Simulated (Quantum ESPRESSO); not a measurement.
# Carriers in InP

Aim: where do the bands of InP have their extrema, how heavy are electrons and holes, and what Seebeck coefficient follows?

Calculated with Quantum ESPRESSO 7.5; DFT PBEsol, scalar-relativistic, plane waves, GBRV ultrasoft pseudopotentials.

## (1) The starting structure

The structure is cubic, space group F-43m (No. 216). Conventional cell: a = 5.869 Å, b = 5.869 Å, c = 5.869 Å, α = 90.00°, β = 90.00°, γ = 90.00°. Nearest to In lie 4 P at 2.54 Å. Nearest to P lie 4 In at 2.54 Å. Farther neighbours are not listed.

## (2) A first look on a coarse mesh

A cheap first run: it tells metal from semiconductor and sets the mesh and the occupations of what follows.

The input, probe.in:

```
&CONTROL
  calculation = 'scf'
  prefix      = 'x'
  outdir      = './tmp'
  pseudo_dir  = './pseudo'
  tprnfor     = .true.
  tstress     = .true.
  verbosity   = 'high'
/
&SYSTEM
  ibrav       = 0
  nat         = 2
  ntyp        = 2
  ecutwfc     = 40.0
  ecutrho     = 240.0
  occupations = 'smearing'
  smearing    = 'gaussian'
  degauss     = 0.01
/
&ELECTRONS
  conv_thr         = 1.0d-07
  mixing_beta      = 0.7
  electron_maxstep = 100
/
ATOMIC_SPECIES
 In    114.8180  In.upf
 P      30.9738  P.upf
CELL_PARAMETERS angstrom
     0.000000000    2.934500000    2.934500000
     2.934500000    0.000000000    2.934500000
     2.934500000    2.934500000    0.000000000
ATOMIC_POSITIONS crystal
 In     0.000000000   0.000000000   0.000000000
 P      0.250000000   0.250000000   0.250000000
K_POINTS automatic
 6 6 6 0 0 0
```

Started as:

```
$ OMP_NUM_THREADS=1 mpirun -n 4 pw.x -nk 4 -in probe.in > probe.out
```

The program printed:

```text
Program PWSCF v.7.5

     This program is part of the open-source Quantum ESPRESSO suite
     for quantum simulation of materials; please cite
         "P. Giannozzi et al., J. Phys.:Condens. Matter 21 395502 (2009);
         "P. Giannozzi et al., J. Phys.:Condens. Matter 29 465901 (2017);
         "P. Giannozzi et al., J. Chem. Phys. 152 154105 (2020);
     in publications or presentations arising from this work. More details at

     Message from routine setup:
     using ibrav=0 with symmetry is DISCOURAGED, use correct ibrav instead

     G-vector sticks info
     --------------------
     sticks:   dense  smooth     PW     G-vecs:    dense   smooth      PW
     Sum        1027     673    211                21547    11575    1989

     Using Slab Decomposition

     bravais-lattice index     =            0
     lattice parameter (alat)  =       7.8424  a.u.
     unit-cell volume          =     341.0585 (a.u.)^3
     number of atoms/cell      =            2
     number of atomic types    =            2
     number of electrons       =        18.00
     number of Kohn-Sham states=           13
     kinetic-energy cutoff     =      40.0000  Ry
     charge density cutoff     =     240.0000  Ry
     scf convergence threshold =      1.0E-07
     mixing beta               =       0.7000
     number of iterations used =            8  plain     mixing
     Exchange-correlation= SLA  PW   PSX  PSC
                           (   1   4  10   8   0   0   0)

     celldm(1)=   7.842382  celldm(2)=   0.000000  celldm(3)=   0.000000
     celldm(4)=   0.000000  celldm(5)=   0.000000  celldm(6)=   0.000000

     crystal axes: (cart. coord. in units of alat)
               a(1) = (   0.000000   0.707107   0.707107 )
               a(2) = (   0.707107   0.000000   0.707107 )
               a(3) = (   0.707107   0.707107   0.000000 )

     reciprocal axes: (cart. coord. in units 2 pi/alat)
               b(1) = ( -0.707107  0.707107  0.707107 )
               b(2) = (  0.707107 -0.707107  0.707107 )
               b(3) = (  0.707107  0.707107 -0.707107 )

     PseudoPot. # 1 for In read from file:
     ./pseudo/In.upf
     Pseudo is Ultrasoft + core correction, Zval = 13.0
     Using radial grid of  889 points,  6 beta functions with:
                l(1) =   0
                l(2) =   0
                l(3) =   1
                l(4) =   1
                l(5) =   2
                l(6) =   2
     Q(r) pseudized with  6 coefficients,  rinner =    1.400   1.400   1.400
                                                       1.400   1.400

     PseudoPot. # 2 for P  read from file:
     ./pseudo/P.upf
     Pseudo is Ultrasoft + core correction, Zval =  5.0
     Using radial grid of  903 points,  6 beta functions with:
                l(1) =   0
                l(2) =   0
                l(3) =   1
                l(4) =   1
                l(5) =   2
                l(6) =   2
     Q(r) pseudized with  8 coefficients,  rinner =    1.300   1.300   1.300
                                                       1.300   1.300

     atomic species   valence    mass     pseudopotential
     In               13.00   114.81800     In( 1.00)
     P                 5.00    30.97380     P ( 1.00)

     24 Sym. Ops. (no inversion) found

                                    s                        frac. trans.

      isym =  1     identity

 cryst.   s( 1) = (     1          0          0      )
                  (     0          1          0      )
                  (     0          0          1      )

 cart.    s( 1) = (  1.0000000 -0.0000000  0.0000000 )
                  ( -0.0000000  1.0000000  0.0000000 )
                  ( -0.0000000  0.0000000  1.0000000 )

      isym =  2     180 deg rotation - cart. axis [0,0,1]

 cryst.   s( 2) = (     0          1         -1      )
                  (     1          0         -1      )
                  (     0          0         -1      )

 cart.    s( 2) = ( -1.0000000  0.0000000  0.0000000 )
                  (  0.0000000 -1.0000000  0.0000000 )
                  (  0.0000000 -0.0000000  1.0000000 )

      isym =  3     180 deg rotation - cart. axis [0,1,0]

 cryst.   s( 3) = (     0         -1          1      )
                  (     0         -1          0      )
                  (     1         -1          0      )

 cart.    s( 3) = ( -1.0000000 -0.0000000 -0.0000000 )
                  (  0.0000000  1.0000000 -0.0000000 )
                  (  0.0000000  0.0000000 -1.0000000 )

      isym =  4     180 deg rotation - cart. axis [1,0,0]

 cryst.   s( 4) = (    -1          0          0      )
                  (    -1          0          1      )
                  (    -1          1          0      )

 cart.    s( 4) = (  1.0000000  0.0000000 -0.0000000 )
                  ( -0.0000000 -1.0000000 -0.0000000 )
                  ( -0.0000000 -0.0000000 -1.0000000 )

      isym =  5     120 deg rotation - cart. axis [-1,-1,-1]

 cryst.   s( 5) = (     0          0          1      )
[...]
cart.    s( 5) = (  0.0000000  1.0000000 -0.0000000 )
[...]
isym =  6     120 deg rotation - cart. axis [-1,1,1]

 cryst.   s( 6) = (     1         -1          0      )
[...]
cart.    s( 6) = ( -0.0000000 -1.0000000 -0.0000000 )
[...]
isym =  7     120 deg rotation - cart. axis [1,1,-1]

 cryst.   s( 7) = (    -1          1          0      )
[...]
cart.    s( 7) = ( -0.0000000  1.0000000  0.0000000 )
[...]
isym =  8     120 deg rotation - cart. axis [1,-1,1]

 cryst.   s( 8) = (     0          0         -1      )
[...]
cart.    s( 8) = (  0.0000000 -1.0000000  0.0000000 )
[...]
isym =  9     120 deg rotation - cart. axis [1,1,1]

 cryst.   s( 9) = (     0          1          0      )
[...]
cart.    s( 9) = ( -0.0000000  0.0000000  1.0000000 )
[...]
isym = 10     120 deg rotation - cart. axis [-1,1,-1]

 cryst.   s(10) = (    -1          0          1      )
[...]
cart.    s(10) = (  0.0000000 -0.0000000  1.0000000 )
[...]
isym = 11     120 deg rotation - cart. axis [1,-1,-1]

 cryst.   s(11) = (     1          0         -1      )
[...]
cart.    s(11) = (  0.0000000  0.0000000 -1.0000000 )
[...]
isym = 12     120 deg rotation - cart. axis [-1,-1,1]

 cryst.   s(12) = (     0         -1          0      )
[...]
1.0000   0.0000   0.0000   0.0000   0.0000

          k = 0.2357 0.0000-0.0000 (  1447 PWs)   bands (ev):

    -7.3732  -7.2938  -7.2938  -7.1784  -7.1589  -4.2692   4.6546   6.0171
     6.0171   9.4051   9.8427  12.0411  12.0411

     occupation numbers
     1.0000   1.0000   1.0000   1.0000   1.0000   1.0000   1.0000   1.0000
     1.0000   0.0000   0.0000   0.0000   0.0000

          k = 0.3536 0.1179-0.1179 (  1448 PWs)   bands (ev):

    -7.4194  -7.2763  -7.2712  -7.1830  -7.1511  -3.6135   2.8503   5.3165
     5.5156   9.4676  10.4858  12.2630  12.7072

     occupation numbers
     1.0000   1.0000   1.0000   1.0000   1.0000   1.0000   1.0000   1.0000
     1.0000   0.0000   0.0000   0.0000   0.0000

          k =-0.2357-0.4714 0.4714 (  1451 PWs)   bands (ev):

    -7.4458  -7.2722  -7.2622  -7.1718  -7.1508  -2.8285   1.3171   4.6429
     5.4362   9.3300  11.1286  12.4744  13.3395

     occupation numbers
     1.0000   1.0000   1.0000   1.0000   1.0000   1.0000   1.0000   1.0000
     1.0000   0.0000   0.0000   0.0000   0.0000

          k =-0.1179-0.3536 0.3536 (  1462 PWs)   bands (ev):

    -7.4338  -7.2756  -7.2699  -7.1649  -7.1605  -3.0490   1.7050   4.4605
     5.8171   9.4570  11.3678  12.1250  13.1057

     occupation numbers
     1.0000   1.0000   1.0000   1.0000   1.0000   1.0000   1.0000   1.0000
     1.0000   0.0000   0.0000   0.0000   0.0000

          k = 0.0000-0.2357 0.2357 (  1464 PWs)   bands (ev):

[...]
occupation numbers
[...]
k = 0.4714 0.0000-0.0000 (  1447 PWs)   bands (ev):

[...]
occupation numbers
[...]
k =-0.1179-0.5893 0.5893 (  1459 PWs)   bands (ev):

[...]
occupation numbers
[...]
k =-0.0000-0.4714 0.4714 (  1464 PWs)   bands (ev):

[...]
occupation numbers
[...]
k =-0.7071 0.0000 0.0000 (  1428 PWs)   bands (ev):

    -7.5032  -7.2188  -7.2149  -7.2149  -7.1320  -2.2844   1.0345   4.4960
     4.4960   8.4828   9.0082  16.3080  16.3099

     occupation numbers
     1.0000   1.0000   1.0000   1.0000   1.0000   1.0000   1.0000   1.0000
     1.0000   0.0000   0.0000   0.0000   0.0000

          k =-0.2357-0.4714 0.7071 (  1470 PWs)   bands (ev):

    -7.4510  -7.2652  -7.2468  -7.1875  -7.1495  -2.9223   1.9110   4.0991
     5.1038  10.3156  10.5189  11.7866  14.2396

     occupation numbers
     1.0000   1.0000   1.0000   1.0000   1.0000   1.0000   1.0000   1.0000
     1.0000   0.0000   0.0000   0.0000   0.0000

          k =-0.1179-0.3536 0.5893 (  1462 PWs)   bands (ev):

    -7.4605  -7.2656  -7.2361  -7.1818  -7.1543  -2.4321   1.2745   3.7040
     4.7371  10.4136  11.0019  12.4409  14.1444

     occupation numbers
     1.0000   1.0000   1.0000   1.0000   1.0000   1.0000   1.0000   1.0000
     1.0000   0.0000   0.0000   0.0000   0.0000

          k =-0.7071 0.2357 0.0000 (  1458 PWs)   bands (ev):

    -7.4798  -7.2475  -7.2232  -7.1960  -7.1458  -2.2237   1.1435   4.0031
     4.0191  10.0167  10.3762  13.5192  13.7892

     occupation numbers
     1.0000   1.0000   1.0000   1.0000   1.0000   1.0000   1.0000   1.0000
     1.0000   0.0000   0.0000   0.0000   0.0000

     the Fermi energy is     7.1451 ev

!    total energy              =    -148.69259296 Ry
     estimated scf accuracy    <       0.00000009 Ry
     smearing contrib. (-TS)   =      -0.00000117 Ry
     internal energy E=F+TS    =    -148.69259179 Ry

     The total energy is F=E-TS. E is the sum of the following terms:
     one-electron contribution =     -55.89254716 Ry
     hartree contribution      =      40.08236924 Ry
     xc contribution           =     -43.28430701 Ry
     ewald contribution        =     -89.59810685 Ry

     convergence has been achieved in   7 iterations

     Forces acting on atoms (cartesian axes, Ry/au):

     atom    1 type  1   force =     0.00000000    0.00000000    0.00000000
     atom    2 type  2   force =     0.00000000    0.00000000    0.00000000
     The non-local contrib.  to forces
     atom    1 type  1   force =     0.00000000    0.00000000   -0.00000000
     atom    2 type  2   force =     0.00000000    0.00000000   -0.00000000
     The ionic contribution  to forces
     atom    1 type  1   force =    -0.00000000   -0.00000000   -0.00000000
     atom    2 type  2   force =    -0.00000000    0.00000000   -0.00000000
     The local contribution  to forces
     atom    1 type  1   force =     0.00000000    0.00000000    0.00000000
     atom    2 type  2   force =    -0.00000000    0.00000000    0.00000000
     The core correction contribution to forces
     atom    1 type  1   force =     0.00000000    0.00000000    0.00000000
     atom    2 type  2   force =     0.00000000    0.00000000    0.00000000
     The Hubbard contrib.    to forces
     atom    1 type  1   force =     0.00000000    0.00000000    0.00000000
     atom    2 type  2   force =     0.00000000    0.00000000    0.00000000
     The SCF correction term to forces
     atom    1 type  1   force =    -0.00000000    0.00000000    0.00000000
     atom    2 type  2   force =     0.00000000    0.00000000    0.00000000

     Total force =     0.000000     Total SCF correction =     0.000000

     Computing stress (Cartesian axis) and pressure

          total   stress  (Ry/bohr**3)                   (kbar)     P=       -1.92
  -0.00001306  -0.00000000  -0.00000000           -1.92       -0.00       -0.00
  -0.00000000  -0.00001306  -0.00000000           -0.00       -1.92       -0.00
  -0.00000000  -0.00000000  -0.00001306           -0.00       -0.00       -1.92

     kinetic stress (kbar)  11975.50      0.00      0.00
                                0.00  11975.50      0.00
                                0.00      0.00  11975.50

     local   stress (kbar)   -796.17     -0.00      0.00
                               -0.00   -796.17     -0.00
                                0.00     -0.00   -796.17

     nonloc. stress (kbar)   -482.84     -0.00     -0.00
                               -0.00   -482.84      0.00
                               -0.00     -0.00   -482.84

     hartree stress (kbar)   5762.76     -0.00     -0.00
                               -0.00   5762.76      0.00
                               -0.00      0.00   5762.76

     exc-cor stress (kbar)   6386.35     -0.00      0.00
                               -0.00   6386.35      0.00
                                0.00      0.00   6386.35

     corecor stress (kbar)  -9965.74     -0.00     -0.00
                               -0.00  -9965.74     -0.00
                               -0.00     -0.00  -9965.74

     ewald   stress (kbar) -12881.79      0.00      0.00
                                0.00 -12881.79      0.00
                                0.00      0.00 -12881.79

     hubbard stress (kbar)      0.00      0.00      0.00
                                0.00      0.00      0.00
                                0.00      0.00      0.00

     DFT-D   stress (kbar)      0.00      0.00      0.00
[...]
XDM     stress (kbar)      0.00      0.00      0.00
[...]
dft-nl  stress (kbar)      0.00      0.00      0.00
                                0.00      0.00      0.00
                                0.00      0.00      0.00

     TS-vdW  stress (kbar)      0.00      0.00      0.00
                                0.00      0.00      0.00
                                0.00      0.00      0.00

     MDB     stress (kbar)      0.00      0.00      0.00
                                0.00      0.00      0.00
                                0.00      0.00      0.00

     3D-RISM stress (kbar)      0.00      0.00      0.00
                                0.00      0.00      0.00
                                0.00      0.00      0.00

     Writing all to output data dir ./tmp/x.save/ :
     XML data file, charge density, pseudopotentials, collected wavefunctions

   JOB DONE.
```

It took 3.1 s on 4 MPI ranks of Intel Xeon Platinum 8488C (Sapphire Rapids), shared host; peak memory 0.08 GiB.

Numbers from this step:

```yaml
free_energy: -2023.0658 eV
energy_per_atom: -1011.5329 eV
volume_per_atom: 25.27 Å³
pressure: -0.1920 GPa
gap_on_the_ground_state_mesh: 0.5665 eV
```

The cell starts near rest (-0.2 GPa), and the mesh shows a gap of 0.57 eV.

(Continued in part 2 of 5.)

[Launcher and loader lines and one remark on files are left out of these logs.]

[Logs are printed without paths, hosts, clocks, repeated set-up lines and the standing remarks that a program may print on its own settings, such as how far it seeks lower states.]

[Hosts, paths, dates, database ids (printed as entryN), source tags and the programs' standing remarks are cut or masked in the printed files.]
